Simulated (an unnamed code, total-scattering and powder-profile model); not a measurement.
# What does this PDF say?

The sample is crystalline Mg2CoS4. G(r) = 4πr[ρ(r) − ρ₀] is calculated in real space: each pair gives a Gaussian of variance (Ui + Uj)(1 − δ₂/r² + Qbroad²r²) and weight bi bj/⟨b⟩², damped by exp(−(Qdamp r)²/2) and cut at Qmax. Settings: X-ray weights (bi = Z), Uiso Co 0.0105, S 0.0114, Mg 0.0136 Å², Qmax 24 Å⁻¹, Qdamp 0.02 Å⁻¹, Qbroad 0.01 Å⁻¹, δ₂ 1 Å², r up to 20.0 Å.

```text
 0.90  -0.66   1.00  -0.74   1.10  -0.81   1.20  -0.89
 1.30  -0.96   1.40  -1.03   1.50  -1.11   1.60  -1.18
 1.70  -1.25   1.80  -1.32   1.90  -1.36   2.00  -1.21
 2.10  -0.53   2.20   0.83   2.30   2.15   2.40   2.41
 2.50   1.60   2.60   0.57   2.70  -0.22   2.80  -0.75
 2.90  -0.89   3.00  -0.59   3.10  -0.06   3.20   0.35
 3.30   0.29   3.40  -0.07   3.50  -0.05   3.60   0.35
 3.70   0.24   3.80  -0.60   3.90  -1.19   4.00  -0.79
 4.10   0.43   4.20   1.60   4.30   1.81   4.40   1.05
 4.50   0.10   4.60  -0.21   4.70   0.06   4.80   0.05
 4.90  -0.77   5.00  -1.82   5.10  -2.40   5.20  -2.56
 5.30  -2.50   5.40  -1.95   5.50  -0.68   5.60   0.74
 5.70   1.49   5.80   1.51   5.90   1.58   6.00   2.00
 6.10   2.03   6.20   1.43   6.30   1.06   6.40   1.40
 6.50   1.85   6.60   1.60   6.70   0.38   6.80  -1.19
 6.90  -2.19   7.00  -2.39   7.10  -2.07   7.20  -1.42
 7.30  -0.78   7.40  -0.52   7.50  -0.62   7.60  -0.69
 7.70  -0.43   7.80   0.26   7.90   1.12   8.00   1.66
 8.10   1.81   8.20   1.95   8.30   1.94   8.40   1.42
 8.50   0.45   8.60  -0.53   8.70  -1.31   8.80  -1.89
 8.90  -2.13   9.00  -1.73   9.10  -0.59   9.20   0.68
 9.30   1.12   9.40   0.56   9.50  -0.08   9.60  -0.14
 9.70   0.10   9.80   0.18   9.90   0.04  10.00  -0.22
10.10  -0.57  10.20  -1.00  10.30  -1.44  10.40  -1.49
10.50  -0.69  10.60   0.65  10.70   1.63  10.80   1.71
10.90   1.09  11.00   0.25  11.10  -0.54  11.20  -0.99
11.30  -0.80  11.40  -0.17  11.50   0.49  11.60   1.17
11.70   1.77  11.80   1.69
```
(pairs of r in Å and G in Å⁻²)

Q: Which pairs make the first peaks, at what distances and how many?

| maximum (Å) | G (Å⁻²) | heaviest pairs near it |
| --- | --- | --- |
| 2.37 | 2.5 | Co–S 2.252 to 2.361 Å, 6 per Co on average; S–Mg 2.473 Å, 1 per S on average |
| 3.24 | 0.4 | S–S 3.229 to 3.313 Å, 5 per S on average |
| 3.64 | 0.4 | S–S 3.628 to 3.703 Å, 4 per S on average; S–Mg 3.744 Å, 1 per S on average; Co–Co 3.628 Å, 2 per Co on average |
| 4.27 | 1.9 | Co–S 4.274 Å, 6 per Co on average; Co–Mg 4.181 to 4.295 Å, 8 per Co on average |

Weights bi bj/⟨b⟩² an atom pair: Co–Co 2.70, Co–S 1.60, Co–Mg 1.20, S–S 0.95, S–Mg 0.71, Mg–Mg 0.53.

Further pairs under 3.3 Å, not among the heaviest above: S–Mg 2.540 Å, 0.5 per S; S–Mg 2.590 Å, 0.5 per S; S–Mg 2.736 Å, 1 per S; S–S 3.022 Å, 0.5 per S; S–S 3.052 Å, 0.5 per S; Co–Mg 3.067 Å, 2 per Co.

Below the shortest distance G follows −4πρ₀r with ρ₀ = 0.0587 Å⁻³, a slope of -0.737 Å⁻³. The cut at Qmax adds ripples of period 2π/Qmax = 0.26 Å.

The structure:

Space group C2/m (no. 12), a = 11.5867 Å, b = 3.6281 Å, c = 6.3963 Å, β = 117.47°.

| site | atom | x | y | z |
| --- | --- | --- | --- | --- |
| 2a | Co | 0 | 0 | 0 |
| 4i | S | 0.6302 | 0 | 0.9992 |
| 4i | S | 0.9047 | 0 | 0.6033 |
| 4i | Mg | 0.7049 | 0 | 0.6831 |

A made-up structure: cell and coordinates come from a PBE relaxation of a made-up starting structure.

Cost of the run (unnamed code, cell relaxation, PBE, spin-polarised, Mg2CoS4, 7 atoms, k-mesh 8×8×5, cutoff 420 eV): 2.5 min of wall time on 4 threads of Arm Neoverse V2, shared host.

[Logs are printed without paths, hosts, clocks, repeated set-up lines and the standing remarks that a program may print on its own settings, such as how far it seeks lower states.]

[A formula made up here can match a known compound.]
